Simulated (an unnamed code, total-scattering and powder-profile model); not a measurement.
**The PDF of NaMn**

Space group Pm-3m (no. 221), a = 3.5999 Å.

```csv
site,atom,x,y,z
1b,Mn,1/2,1/2,1/2
1a,Na,0,0,0
```

A made-up structure: cell and coordinates come from a PBE relaxation of a made-up starting structure.

Simulated PDF in the usual small-box form: Gaussian pair peaks weighted by bi bj/⟨b⟩² (atomic numbers for X-rays), the baseline −4πρ₀r, resolution damping and a Fourier cut at Qmax. Settings: X-ray weights (bi = Z), Uiso Mn 0.0108, Na 0.0129 Å², Qmax 25 Å⁻¹, Qdamp 0.02 Å⁻¹, Qbroad 0.017 Å⁻¹, δ₂ 2.5 Å², r up to 12.0 Å.

Predict G(r) up to 12 Å.

| maximum (Å) | G (Å⁻²) | heaviest pairs near it |
| --- | --- | --- |
| 3.12 | 4.8 | Mn–Na 3.118 Å, 8 per Mn on average |
| 3.60 | 3.8 | Mn–Mn 3.600 Å, 6 per Mn on average; Na–Na 3.600 Å, 6 per Na on average |

Weights bi bj/⟨b⟩² an atom pair: Mn–Mn 1.93, Mn–Na 0.85, Na–Na 0.37.

Maxima of clear prominence from the shortest distance on, r in Å (G in Å⁻²): 3.12 (4.8), 3.60 (3.8), 5.09 (4.8), 6.00 (6.7), 7.20 (-1.2), 7.98 (8.5), 8.82 (3.6), 9.35 (2.5), 10.72 (10.2), 11.39 (0.4), 11.88 (3.1).

r in Å, G in Å⁻²: 0.90 -0.5, 1.00 -0.5, 1.10 -0.6, 1.20 -0.6, 1.30 -0.7, 1.40 -0.8, 1.50 -0.8, 1.60 -0.9, 1.70 -0.9, 1.80 -1.0, 1.90 -1.0, 2.00 -1.1, 2.10 -1.1, 2.20 -1.2, 2.30 -1.2, 2.40 -1.3, 2.50 -1.3, 2.60 -1.4, 2.70 -1.4, 2.80 -1.1, 2.90 0.1, 3.00 2.8, 3.10 4.8, 3.20 3.7, 3.30 1.2, 3.40 0.7, 3.50 2.5, 3.60 3.8, 3.70 2.3, 3.80 -0.2, 3.90 -1.6, 4.00 -2.1, 4.10 -2.2, 4.20 -2.2, 4.30 -2.3, 4.40 -2.4, 4.50 -2.4, 4.60 -2.5, 4.70 -2.3, 4.80 -1.6, 4.90 0.4, 5.00 3.5, 5.10 4.8, 5.20 2.9, 5.30 -0.3, 5.40 -2.2, 5.50 -2.8, 5.60 -2.6, 5.70 -1.3, 5.80 1.7, 5.90 5.2, 6.00 6.7, 6.10 5.5, 6.20 3.4, 6.30 1.1, 6.40 -1.2, 6.50 -2.7, 6.60 -3.4, 6.70 -3.5, 6.80 -3.6, 6.90 -3.4, 7.00 -2.7, 7.10 -1.7, 7.20 -1.3, 7.30 -1.8, 7.40 -2.8, 7.50 -3.2, 7.60 -2.1, 7.70 0.7, 7.80 4.5, 7.90 7.6, 8.00 8.4, 8.10 6.0, 8.20 1.5, 8.30 -2.1, 8.40 -3.7, 8.50 -3.6, 8.60 -1.7, 8.70 1.4, 8.80 3.6, 8.90 2.5, 9.00 -0.3, 9.10 -1.5, 9.20 0.0, 9.30 2.1, 9.40 2.1, 9.50 -0.3, 9.60 -3.0, 9.70 -4.5, 9.80 -4.9, 9.90 -4.6, 10.00 -3.6, 10.10 -2.3, 10.20 -1.7, 10.30 -2.0, 10.40 -1.4, 10.50 2.0, 10.60 7.1, 10.70 10.2, 10.80 8.6, 10.90 3.5, 11.00 -1.4, 11.10 -3.5, 11.20 -2.7, 11.30 -0.5, 11.40 0.4, 11.50 -0.6, 11.60 -1.5, 11.70 -0.3, 11.80 2.1

Cost of the run (unnamed code, cell relaxation, PBE, spin-polarised, NaMn, 2 atoms, k-mesh 8×8×8, cutoff 420 eV): 5.3 s of wall time on 4 threads of Arm Neoverse V1, shared host.

[Logs are printed without paths, hosts, clocks, repeated set-up lines and the standing remarks that a program may print on its own settings, such as how far it seeks lower states.]

[A formula made up here can match a known compound.]
